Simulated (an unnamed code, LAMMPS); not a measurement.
## Finding the fault: ionic liquid triethylsulfonium Cl- at 400 K (115 atoms)

Program: the unnamed code. The cell: 30 C, 5 S, 75 H and 5 Cl.

File input.yaml:

```yaml
crystal:
  lattice:
    - [10.61446, 0.0, 0.0]
    - [0.0, 10.61446, 0.0]
    - [0.0, 0.0, 10.61446]
  atoms:
    - { symbol: C, position: [0.44482, 0.42683, 0.90034], spin: 2.0 }
    - { symbol: C, position: [0.30565, 0.45746, 0.87493] }
    - { symbol: S, position: [0.27702, 0.44918, 0.7072] }
    - { symbol: C, position: [0.09653, 0.44823, 0.71569] }
    - { symbol: C, position: [0.02634, 0.54088, 0.8019] }
    - { symbol: C, position: [0.3018, 0.61534, 0.6609] }
    - { symbol: C, position: [0.32968, 0.63017, 0.52272] }
    - { symbol: H, position: [0.46537, 0.40834, 0.0003] }
    - { symbol: H, position: [0.51192, 0.49873, 0.86401] }
    - { symbol: H, position: [0.45614, 0.33699, 0.85758] }
    - { symbol: H, position: [0.28549, 0.54725, 0.91654] }
    - { symbol: H, position: [0.24709, 0.38448, 0.92129] }
    - { symbol: H, position: [0.05307, 0.35272, 0.72841] }
    - { symbol: H, position: [0.05634, 0.47611, 0.61853] }
    - { symbol: H, position: [0.03474, 0.63697, 0.77691] }
    - { symbol: H, position: [0.04244, 0.52858, 0.90324] }
    - { symbol: H, position: [0.92804, 0.52565, 0.79927] }
    - { symbol: H, position: [0.22882, 0.68174, 0.69636] }
    [... 91 atom lines left out ...]
    - { symbol: H, position: [0.19626, 0.58943, 0.25195] }
    - { symbol: Cl, position: [0.95719, 0.67527, 0.48533] }
    - { symbol: Cl, position: [0.24374, 0.80598, 0.95196] }
    - { symbol: Cl, position: [0.02897, 0.21076, 0.01988] }
    - { symbol: Cl, position: [0.52929, 0.95428, 0.43846] }
    - { symbol: Cl, position: [0.73948, 0.33851, 0.77628] }
kpoints:
  mp_grid: { grid: [1, 1, 1] }
hamiltonian:
  xc: pbe
  dispersion: d4
scf:
  occupations: { method: fermi_dirac, width: 0.025 }
  max_iter: 80
output:
  forces: true
```

Command:

```sh
$ dft run input.yaml --threads 4 --pin off --max-ram 8192MiB --backend cpu --events-out ev --progress --plain --runs-dir out
```

What it wrote:

```text
Error: inconsistent input (magnetization.spin_polarized): false but per-atom `spin:`, `per_species`, `initial_magnetization`, `magnetic_field`, or `spin_locking` is set
```

It took 0.02 s on 4 threads of AMD EPYC 9R45, shared host; peak memory 0.045 GiB.

What is at fault here, and what would mend it?

A moment without spin polarisation: crystal.atoms[0].spin = 2.0 and starting moments = "other".

The fix is to switch spin polarisation on, or take the moment out.

The program refused it before any cycle.

[Logs are printed without paths, hosts, clocks, repeated set-up lines and the standing remarks that a program may print on its own settings, such as how far it seeks lower states.]

[Hosts, paths, dates, database ids (printed as entryN), source tags and the programs' standing remarks are cut or masked in the printed files.]
